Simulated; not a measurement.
# Stack of 2H-WSSe under 1T-NiS2, upper layer turned by 180° in a perpendicular field

What dipole does a perpendicular field induce in the stack of 2H-WSSe under 1T-NiS2, upper layer turned by 180°, and does the gap follow? A positive field points along +c.

Calculated with an electronic-structure code; plane-wave DFT, PBE-D3(BJ), built-in PAW.

## Step 1: The starting structure

The cell holds 6 atoms: 1 Se, 1 W, 3 S and 1 Ni. Its edges and angles: a = 3.300 Å, b = 3.300 Å, c = 48.242 Å, α = 90.0°, β = 90.0°, γ = 120.0°. Regions: layer 1: 2H-WSSe, 3 atoms (1 Se, 1 W and 1 S); layer 2: 1T-NiS2, 3 atoms (2 S and 1 Ni). Vacuum lies along c.

## Step 2: Relaxation

The starting cell is a guess, so the in-plane lattice and the atoms are relaxed first, with the slab cut off from its images along the normal.

The input, input.yaml:

```yaml
crystal:
  lattice:
    - [3.3, 0.0, 0.0]
    - [-1.65, 2.8578838325, 0.0]
    - [0.0, 0.0, 48.2422255468]
  atoms:
    - { symbol: Se, position: [0.3333333333, 0.6666666667, 0.4104288261] }
    - { symbol: W, position: [0.0, 0.0, 0.450035621] }
    - { symbol: S, position: [0.3333333333, 0.6666666667, 0.4851520125] }
    - { symbol: S, position: [0.6666666667, 0.3333333333, 0.5473381982] }
    - { symbol: Ni, position: [0.3333333333, 0.6666666667, 0.5684546861] }
    - { symbol: S, position: [0.0, 0.0, 0.5895711739] }
  periodic: [true, true, false]
kpoints:
  mp_grid: { grid: [12, 12, 1] }
hamiltonian:
  xc: pbe
  dispersion: d3bj
scf:
  occupations: { method: fermi_dirac, width: 0.05 }
  convergence: { dr2_threshold: 1.0e-09 }
relax:
  f_tol: 0.004
  max_steps: 90
  cell: {}
output:
  write_potential: true
  write_density: true
  volumetric_format: npy
```

On the command line:

```
$ dft run input.yaml --threads 2 --pin off --max-ram 4096MiB --backend cpu --events-out ev --progress --plain --runs-dir out
```

Numbers of over 12 decimals in the logs are rounded to 6 here.

The program printed:

```text
Warning: relax.cell: scf.convergence.dr2_threshold = 1e-9 eV is looser than the 1.72645687333e-10 eV advised for a relaxation that steers and ends on the stress (1e-10 eV for each atom of the cell: 6, times the square of relax.cell.stress_2d_tol = 0.05 N/m over 18.6 Å (the atoms' height at the walk's start and 5 Å past either face), 2.682e-2 GPa, over a crystal's default 0.05). What an SCF threshold leaves in a stress goes as its square root, and in the free energy as the threshold itself, and one threshold admits the most on a small cell: [figures from the program's tests cut] Set scf.convergence.dr2_threshold to 1.72645687333e-10 eV or tighter. [rest of the remark cut]
Engine: dft, x86_64-unknown-linux-gnu
Pseudopotentials: kind: paw
Pseudopotential: Se, paw, valence charge 16, recommended cutoff 420 eV (normal), Se.paw
Pseudopotential: W, paw, valence charge 14, recommended cutoff 420 eV (normal), W.paw
Pseudopotential: S, paw, valence charge 6, recommended cutoff 420 eV (normal), S.paw
Pseudopotential: Ni, paw, valence charge 18, recommended cutoff 420 eV (normal), Ni.paw
Functional definition: PBE
  parameter kappa = 0.804
  parameter beta = 0.066725
  exchange = pbe_x(kappa = kappa, mu = beta*pi^2/3)
  correlation = pbe_c(beta = beta)
Crystal: 6 atoms, lattice volume = 454.973 Å³
Basis set: ecut = 420 eV, 9041 PW (Γ), exchange–correlation on 48×48×648 points (8 copies of the dense FFT grid, shifted against one another)
Bands: 40, of which v1, the nominal top of the filled ones, is band 33 counted from 1 (32 counted from 0)
Symmetry: 6 space group operations
Space group: P3m1 (ITA 156), of the structure as read, at distance tolerance 7.7e-5 Å
k-points: 19 of 144 (time reversal used)
Non-local potential: Se, projectors of the file, l = 0: 2, l = 1: 2, l = 2: 3, l = 3: 1
Non-local potential: W, projectors of the file, l = 0: 3, l = 1: 2, l = 2: 2, l = 3: 1
Non-local potential: S, projectors of the file, l = 0: 2, l = 1: 2, l = 2: 2
Non-local potential: Ni, projectors of the file, l = 0: 3, l = 1: 2, l = 2: 3, l = 3: 1
PAW form: soft (Blöchl's): semilocal exchange-correlation on the pseudo side does not see the compensation charge
PAW one-centre angular grid: Se, 590 points (default); XC on 64 Gauss nodes
PAW one-centre angular grid: W, 590 points (default); XC on 64 Gauss nodes
PAW one-centre angular grid: S, 110 points (default); XC on 64 Gauss nodes
PAW one-centre angular grid: Ni, 590 points (default); XC on 64 Gauss nodes
Initial density: superposition of atomic densities (neutral atoms: chi_scale 0, normalization atom), corrected by the library's trained network
Initial wavefunctions: pseudopotential atomic-orbital guess
Functional: x = pbe(κ = 0.804, μ = 0.219515), c = pbe(β = 0.066725)
SCF iter   1: F=—  HF=-24403.488527 eV  |F-HF|=—  |Δ(HF+E_count)|=         —  Δρ=3.60e-3  dr2=2.91e-1  ethr=1.77e-3  ⟨swp⟩=15.7  Hψ=5165  notcnv=0
preconditioner: auto → Resta (q_TF=auto, 1.978 Å⁻¹)  ε∞=3.0  [insulator: Δε(μ)=0.596 eV  Ē_g=7.697 eV  σ=0.050 eV  W_gap=0.99  n_scr=30 (ndim 8)  ℏωp=11.0 eV  f_vac=0.744  D(μ)=0.02/eV (n_scr^D=0)  ε∞_Penn≈3.0  vacuum switching on, ρ_ref=4.3e-3 e/Å³]
SCF iter   2: F=—  HF=-24403.544280 eV  |F-HF|=—  |Δ(HF+E_count)|=   5.58e-2  Δρ=8.63e-3  dr2=1.04e0  ethr=4.41e-4  ⟨swp⟩=4.9  Hψ=1795  notcnv=0  defer=5  recentre
preconditioner: auto → LDOS  [insulator: Δε(μ)=0.166 eV  Ē_g=7.946 eV  σ=0.050 eV  W_gap=0.65  n_scr=30 (ndim 8)  ℏωp=11.0 eV  f_vac=0.744  D(μ)=0.39/eV (n_scr^D=6)  ε∞_Penn≈2.9  β→1.0]
SCF iter   3: F=—  HF=-24403.479185 eV  |F-HF|=—  |Δ(HF+E_count)|=   6.51e-2  Δρ=2.58e-3  dr2=6.42e-2  ethr=4.41e-4  ⟨swp⟩=3.7  Hψ=1438  notcnv=0  defer=17
SCF iter   4: F=—  HF=-24403.479864 eV  |F-HF|=—  |Δ(HF+E_count)|=   6.79e-4  Δρ=9.48e-4  dr2=3.64e-2  ethr=9.73e-5  ⟨swp⟩=2.5  Hψ=1067  notcnv=0  defer=17
SCF iter   5: F=—  HF=-24403.478136 eV  |F-HF|=—  |Δ(HF+E_count)|=   1.73e-3  Δρ=2.28e-4  dr2=4.14e-4  ethr=5.51e-5  ⟨swp⟩=2.3  Hψ=991  notcnv=0  defer=16
SCF iter   6: F=—  HF=-24403.478323 eV  |F-HF|=—  |Δ(HF+E_count)|=   1.87e-4  Δρ=1.52e-4  dr2=1.40e-4  ethr=6.28e-7  ⟨swp⟩=3.4  Hψ=1782  notcnv=0  defer=13
SCF iter   7: F=—  HF=-24403.478365 eV  |F-HF|=—  |Δ(HF+E_count)|=   4.18e-5  Δρ=1.59e-4  dr2=1.16e-4  ethr=2.12e-7  ⟨swp⟩=2.9  Hψ=1552  notcnv=0  defer=13
SCF iter   8: F=—  HF=-24403.478350 eV  |F-HF|=—  |Δ(HF+E_count)|=   1.50e-5  Δρ=2.73e-5  dr2=3.91e-6  ethr=1.75e-7  ⟨swp⟩=3.0  Hψ=1413  notcnv=0  defer=13
SCF iter   9: F=—  HF=-24403.478319 eV  |F-HF|=—  |Δ(HF+E_count)|=   3.10e-5  Δρ=8.15e-6  dr2=8.30e-7  ethr=5.92e-9  ⟨swp⟩=3.3  Hψ=1651  notcnv=0  defer=13
SCF iter  10: F=—  HF=-24403.478319 eV  |F-HF|=—  |Δ(HF+E_count)|=   5.29e-7  Δρ=2.44e-6  dr2=1.91e-8  ethr=1.26e-9  ⟨swp⟩=2.8  Hψ=1263  notcnv=0  defer=13
SCF iter  11: F=—  HF=-24403.478320 eV  |F-HF|=—  |Δ(HF+E_count)|=   2.36e-7  Δρ=7.70e-7  dr2=5.56e-9  ethr=2.89e-11  ⟨swp⟩=3.4  Hψ=1704  notcnv=0  defer=13
SCF iter  12: F=—  HF=-24403.478320 eV  |F-HF|=—  |Δ(HF+E_count)|=   5.23e-8  Δρ=3.07e-7  dr2=1.45e-9  ethr=8.43e-12  ⟨swp⟩=2.7  Hψ=1315  notcnv=0  defer=13
SCF iter  13: F=-24403.478320 eV  HF=-24403.478320 eV  |F-HF|=1.32e-9  |Δ(HF+E_count)|=   3.92e-9  Δρ=1.42e-7  dr2=1.28e-10  ethr=1.52e-12  ⟨swp⟩=11.6  Hψ=5708  notcnv=0
SCF 1 converged in 13 iterations: F = -24403.478320 eV  dr2 = 1.28e-10
  Residual-converged pass: ⟨swp⟩=1.1  Hψ=838  notcnv=0  max |occ|·‖R‖ = 7.1e-9 eV (tolerance 1.0e-8 eV)  dr2=1.28e-10  dr2_onsite=1.10e-11  max |Δocc| = 9.6e-14
  greatest PAW one-centre occupation: 1.000 electrons in one spin orbital (limit 2), on the Ni atom at site 4 (counted from 0), in its partial waves of l = 1
relax step   1: F+E_penalty+E_count = -24403.47831974 eV  Δ(F+E_penalty+E_count) = +0.000e0 eV  max|allowed force component| = 2.853e0 eV/Å  Δτ_max = 0.0000 Å  P = -1.276 N/m  Ω = 454.973 Å³  fix = [c, alpha, beta]  reactions: c +0.000 N/m  (13 SCF iters, accepted)
Crystal: 6 atoms, lattice volume = 451.936 Å³
Basis set: ecut = 420 eV, 9005 PW (Γ), exchange–correlation on 48×48×648 points (8 copies of the dense FFT grid, shifted against one another)
Initial density: handed on by an earlier stage of this run
Initial wavefunctions: those handed on with the density
iter 1 solved again at ethr=3.41e-4 eV; its pass at ethr=3.10e-3 eV (dr2=2.25e-1 eV) is discarded
SCF iter   1: F=—  HF=-24404.388954 eV  |F-HF|=—  |Δ(HF+E_count)|=         —  Δρ=6.05e-3  dr2=2.29e-1  ethr=3.41e-4  ⟨swp⟩=2.3  Hψ=5104  notcnv=0
[...]
SCF iter  10: F=—  HF=-24404.484166 eV  |F-HF|=—  |Δ(HF+E_count)|=   6.91e-7  Δρ=3.71e-6  dr2=1.14e-7  ethr=6.84e-10  ⟨swp⟩=3.1  Hψ=1293  notcnv=0  defer=14
SCF iter  11: F=—  HF=-24404.484166 eV  |F-HF|=—  |Δ(HF+E_count)|=   1.24e-7  Δρ=1.66e-6  dr2=7.36e-9  ethr=1.73e-10  ⟨swp⟩=3.0  Hψ=1305  notcnv=0  defer=14
SCF iter  12: F=—  HF=-24404.484166 eV  |F-HF|=—  |Δ(HF+E_count)|=   1.12e-7  Δρ=5.69e-7  dr2=2.19e-9  ethr=1.11e-11  ⟨swp⟩=3.2  Hψ=1497  notcnv=0  defer=14
SCF iter  13: F=—  HF=-24404.484166 eV  |F-HF|=—  |Δ(HF+E_count)|=   2.08e-8  Δρ=3.02e-7  dr2=2.69e-9  ethr=1.52e-12  ⟨swp⟩=12.7  Hψ=6147  notcnv=0
SCF iter  14: F=-24404.484166 eV  HF=-24404.484166 eV  |F-HF|=6.33e-10  |Δ(HF+E_count)|=   2.78e-9  Δρ=1.20e-7  dr2=2.45e-10  ethr=1.52e-12  ⟨swp⟩=9.8  Hψ=5463  notcnv=0
SCF 3 converged in 14 iterations: F = -24404.484166 eV  dr2 = 2.45e-10
relax step   3: F+E_penalty+E_count = -24404.48416582 eV  Δ(F+E_penalty+E_count) = -1.351e-1 eV  max|allowed force component| = 1.211e-1 eV/Å  Δτ_max = 0.1929 Å  P = +2.549 N/m  Ω = 437.380 Å³  energy of the carried Pulay correction = +6.760e-4 eV  fix = [c, alpha, beta]  reactions: c +0.000 N/m  (14 SCF iters, accepted)
[...]
relax step   4: F+E_penalty+E_count = -24404.49538367 eV  Δ(F+E_penalty+E_count) = -1.122e-2 eV  max|allowed force component| = 5.778e-2 eV/Å  Δτ_max = 0.0189 Å  P = +0.163 N/m  Ω = 444.553 Å³  energy of the carried Pulay correction = +3.972e-4 eV  fix = [c, alpha, beta]  reactions: c +0.000 N/m  (11 SCF iters, accepted)
[...]
relax step   5: F+E_penalty+E_count = -24404.49548818 eV  Δ(F+E_penalty+E_count) = -1.045e-4 eV  max|allowed force component| = 1.113e-2 eV/Å  Δτ_max = 0.0087 Å  P = +0.001 N/m  Ω = 444.822 Å³  energy of the carried Pulay correction = +3.868e-4 eV  fix = [c, alpha, beta]  reactions: c +0.000 N/m  (9 SCF iters, accepted)
[...]
relax step   6: F+E_penalty+E_count = -24404.49551388 eV  Δ(F+E_penalty+E_count) = -2.570e-5 eV  max|allowed force component| = 7.201e-3 eV/Å  Δτ_max = 0.0075 Å  P = -0.018 N/m  Ω = 444.805 Å³  energy of the carried Pulay correction = +3.875e-4 eV  fix = [c, alpha, beta]  reactions: c -0.000 N/m  (10 SCF iters, accepted)
[...]
relax step   7: F+E_penalty+E_count = -24404.49551946 eV  Δ(F+E_penalty+E_count) = -5.581e-6 eV  max|allowed force component| = 3.595e-4 eV/Å  Δτ_max = 0.0018 Å  P = +0.001 N/m  Ω = 444.776 Å³  energy of the carried Pulay correction = +3.886e-4 eV  fix = [c, alpha, beta]  reactions: c +0.000 N/m  (10 SCF iters, accepted)
Initial wavefunctions: pseudopotential atomic-orbital guess (no wavefunctions were taken with the density)
iter 1 solved again at ethr=1.59e-7 eV; its pass at ethr=3.10e-3 eV (dr2=1.05e-4 eV) is discarded
SCF iter   1: F=—  HF=-24404.495212 eV  |F-HF|=—  |Δ(HF+E_count)|=         —  Δρ=1.40e-5  dr2=1.25e-7  ethr=1.59e-7  ⟨swp⟩=6.5  Hψ=9030  notcnv=0
preconditioner: auto → LDOS  [insulator: Δε(μ)=0.137 eV  Ē_g=7.964 eV  σ=0.050 eV  W_gap=0.58  n_scr=30 (ndim 8)  ℏωp=11.1 eV  f_vac=0.748  D(μ)=0.52/eV (n_scr^D=6)  ε∞_Penn≈3.0  β→1.0]
SCF iter   2: F=—  HF=-24404.495155 eV  |F-HF|=—  |Δ(HF+E_count)|=   5.70e-5  Δρ=2.69e-5  dr2=2.41e-6  ethr=1.90e-10  ⟨swp⟩=4.6  Hψ=2521  notcnv=0
SCF iter   3: F=—  HF=-24404.495154 eV  |F-HF|=—  |Δ(HF+E_count)|=   6.01e-7  Δρ=2.13e-5  dr2=1.59e-6  ethr=1.90e-10  ⟨swp⟩=3.5  Hψ=1640  notcnv=0
SCF iter   4: F=—  HF=-24404.495154 eV  |F-HF|=—  |Δ(HF+E_count)|=   2.73e-7  Δρ=8.01e-6  dr2=2.40e-7  ethr=1.90e-10  ⟨swp⟩=3.1  Hψ=1454  notcnv=0
SCF iter   5: F=—  HF=-24404.495155 eV  |F-HF|=—  |Δ(HF+E_count)|=   7.89e-8  Δρ=1.93e-6  dr2=6.60e-8  ethr=1.90e-10  ⟨swp⟩=2.5  Hψ=1258  notcnv=0
SCF iter   6: F=—  HF=-24404.495155 eV  |F-HF|=—  |Δ(HF+E_count)|=  5.68e-10  Δρ=5.66e-7  dr2=3.52e-9  ethr=1.00e-10  ⟨swp⟩=2.7  Hψ=1081  notcnv=0
SCF iter   7: F=-24404.495155 eV  HF=-24404.495155 eV  |F-HF|=1.02e-8  |Δ(HF+E_count)|=   1.14e-8  Δρ=1.30e-7  dr2=1.07e-10  ethr=1.52e-12  ⟨swp⟩=14.3  Hψ=7136  notcnv=0
SCF 8 converged in 7 iterations: F = -24404.495155 eV  dr2 = 1.07e-10
relax step   8: F+E_penalty+E_count = -24404.49515460 eV  Δ(F+E_penalty+E_count) = +3.649e-4 eV  max|allowed force component| = 3.418e-4 eV/Å  Δτ_max = 0.0000 Å  P = +0.001 N/m  Ω = 444.776 Å³  fix = [c, alpha, beta]  reactions: c +0.000 N/m  stress off target by 1.01e-3 N/m on what of the cell is left free  SCF on the basis re-selected at this cell (its energy is not comparable with the rows above)  (7 SCF iters)
basis re-selected at this cell: Δ(F+E_penalty+E_count) = +3.649e-4 eV, ΔP = -0.000 N/m vs the last step (what re-selecting the basis moved, of the pressure what is left beyond the Pulay correction that the steps carried, after the strain that the cell walked since its last selection, with what the two solves' SCF thresholds leave and, on support functions, any second-order correction that the steps lacked; it is no m [...]
SCF converged after 7 iterations
Free energy (F): -24404.495155 eV
Harris-Foulkes:  -24404.495155 eV  (|F-HF|=1.02e-8)
Internal energy: -24404.490327 eV  (E = F + TS)
E sigma→0 (E₀):  -24404.492741 eV
Entropy (-TS):   -0.004828 eV (-0.805 meV/atom)
Fermi energy:    -4.881883 eV
--- Per-component energies (eV) ---
  E_band       = -2007.728726
  E_kinetic    = 1172.503742
  E_local      = -367729.609696  (includes V_loc(G=0)·N_el)
  E_nonlocal   = 121.022269
  E_hartree    = 182788.043179
  E_xc         = -748.418914
  E_vxc        = -710.269204  (∫ρ·V_xc dr)
  E_paw        = -13899.626616  (= ΣΔE_a)
  E_vpaw       = -437.460724  (= ΣTr[D̂ρ^β])
  E_aug_tail   = -0.000118  (compensation charges beyond the density's cutoff)
  E_ewald      = 173893.639298
  E_disp       = -2.043471  (pairwise vdW)
  E_smearing   = -0.004828  (= −TS)
  E_closure    = -0.000000  (closes the sum)
  Σ components = -24404.495155   (vs F -24404.495155, Δ=0.00e0)
--- Forces (eV/Å), atoms counted from 1 ---
  atom   1  Se    -0.00000000     0.00000000    -0.00023364
  atom   2  W      0.00000000    -0.00000000     0.00034115
  atom   3  S      0.00000000     0.00000000     0.00001729
  atom   4  S     -0.00000000     0.00000000    -0.00015182
  atom   5  Ni    -0.00000000     0.00000000    -0.00018524
  atom   6  S      0.00000000     0.00000000     0.00020847
  max |Σ_I F_I| component: 3.80e-6 eV/Å
--- 2D stress c σ (N/m, compression-positive) ---
        0.001009       0.000000      -0.000000
        0.000000       0.001009      -0.000000
       -0.000000      -0.000000       0.000000
  P = ½ c Tr σ = 0.0010 N/m
--- Band table (eV; the first three rows and the last of 19) ---
  k-point 0: bands = [... 29 lower, -6.3011, -5.1136, -5.1136, -4.9285, -3.2486, -3.2486, -2.6879, -2.6879, ... 3 higher]
  k-point 1: bands = [... 29 lower, -6.2097, -5.4955, -5.1982, -4.9782, -3.6446, -3.3205, -2.8612, -2.6825, ... 3 higher]
  k-point 2: bands = [... 29 lower, -6.1584, -5.9477, -5.4705, -5.3623, -4.3655, -3.4524, -3.2961, -2.8486, ... 3 higher]
  k-point 18: bands = [... 29 lower, -7.5452, -6.7373, -6.7059, -5.5758, -4.5157, -4.4837, -3.9398, -2.3076, ... 3 higher]
  the weakly bound empty levels are not read free of the cell's end (no_gap_told)
--- Relaxed structure (7 steps of the walk, 7 accepted, 1 SCFs on fresh bases) ---
  F+E_penalty+E_count = -24404.49515460 eV   max|allowed force component| = 3.418e-4 eV/Å   (the final SCF, on the basis selected at the relaxed cell)
  cell:  # Å, volume = 444.7765 Å³
    - [3.262811, 0, 0]
    - [-1.631406, 2.825677, 0]
    - [0, 0, 48.2422255468]
  atoms:
    - { symbol: Se, position: [0.333333, 0.666667, 0.416474] }
    - { symbol: W, position: [-1.2335811382928852e-17, -3.0839528462168923e-17, 0.451786] }
    - { symbol: S, position: [0.333333, 0.666667, 0.483360] }
    - { symbol: S, position: [0.666667, 0.333333, 0.541551] }
    - { symbol: Ni, position: [0.333333, 0.666667, 0.566406] }
    - { symbol: S, position: [-1.2335811382928746e-17, -3.0839528462168553e-17, 0.591405] }
```

It took 6 min on 2 threads of Intel Xeon at 2.50GHz (Skylake/Cascade Lake), shared host; peak memory 0.86 GiB.

This run has no spin polarisation, although Ni can carry a moment.

Relaxation path:

```tsv
step	energy less that of the first step (eV)	largest force component (eV/Å)	volume (Å³)
1	0.0000	2.8531	454.97
2	-0.8707	1.2766	451.94
3	-1.0058	0.1211	437.38
4	-1.0171	0.0578	444.55
5	-1.0172	0.0111	444.82
6	-1.0172	0.0072	444.81
7	-1.0172	0.0004	444.78
8*	-1.0168	0.0003	444.78
```

Relaxation steps marked * repeat the geometry before them on a plane-wave basis chosen anew for their cell, so energy and pressure can jump there.

The run keeps the 6 symmetry operations that it works with, so distortions that break them were not tested.

```tsv
cell as run	before	after	change
a (Å)	3.300	3.263	-1.1 %
b (Å)	3.300	3.263	-1.1 %
```

The atoms that moved most (Å, along periodic axes as changes of fractional coordinates times the final cell, across vacuum about the mean position):

```tsv
atom	dx	dy	dz	length
Se1	0.000	0.000	0.292	0.292
S4	0.000	0.000	-0.279	0.279
Ni5	0.000	0.000	-0.099	0.099
S6	0.000	0.000	0.088	0.088
S3	0.000	0.000	-0.086	0.086
W2	0.000	0.000	0.084	0.084
```

The relaxed structure:

```xyz
6
Lattice="3.2628 0.0000 0.0000 -1.6314 2.8257 0.0000 0.0000 0.0000 48.2422" Properties=species:S:1:pos:R:3
Se    0.0000    1.8838   20.0916
W     0.0000    0.0000   21.7951
S     0.0000    1.8838   23.3183
S     1.6314    0.9419   26.1256
Ni    0.0000    1.8838   27.3247
S     0.0000    0.0000   28.5307
```

This step gave:

| Property | Result |
| --- | --- |
| energy at zero smearing | -24404.4927 eV |

The lattice constant a goes from 3.300 to 3.263 Å.

(Continued in part 2 of 2.)

[Logs are printed without paths, hosts, clocks, repeated set-up lines and the standing remarks that a program may print on its own settings, such as how far it seeks lower states.]

[Hosts, paths, dates, database ids (printed as entryN), source tags and the programs' standing remarks are cut or masked in the printed files.]

[Maps of the electrostatic potential energy from the program leave out the sawtooth potential of an applied field or a dipole correction, so their vacuum need not be flat; planar profiles and work functions include it.]
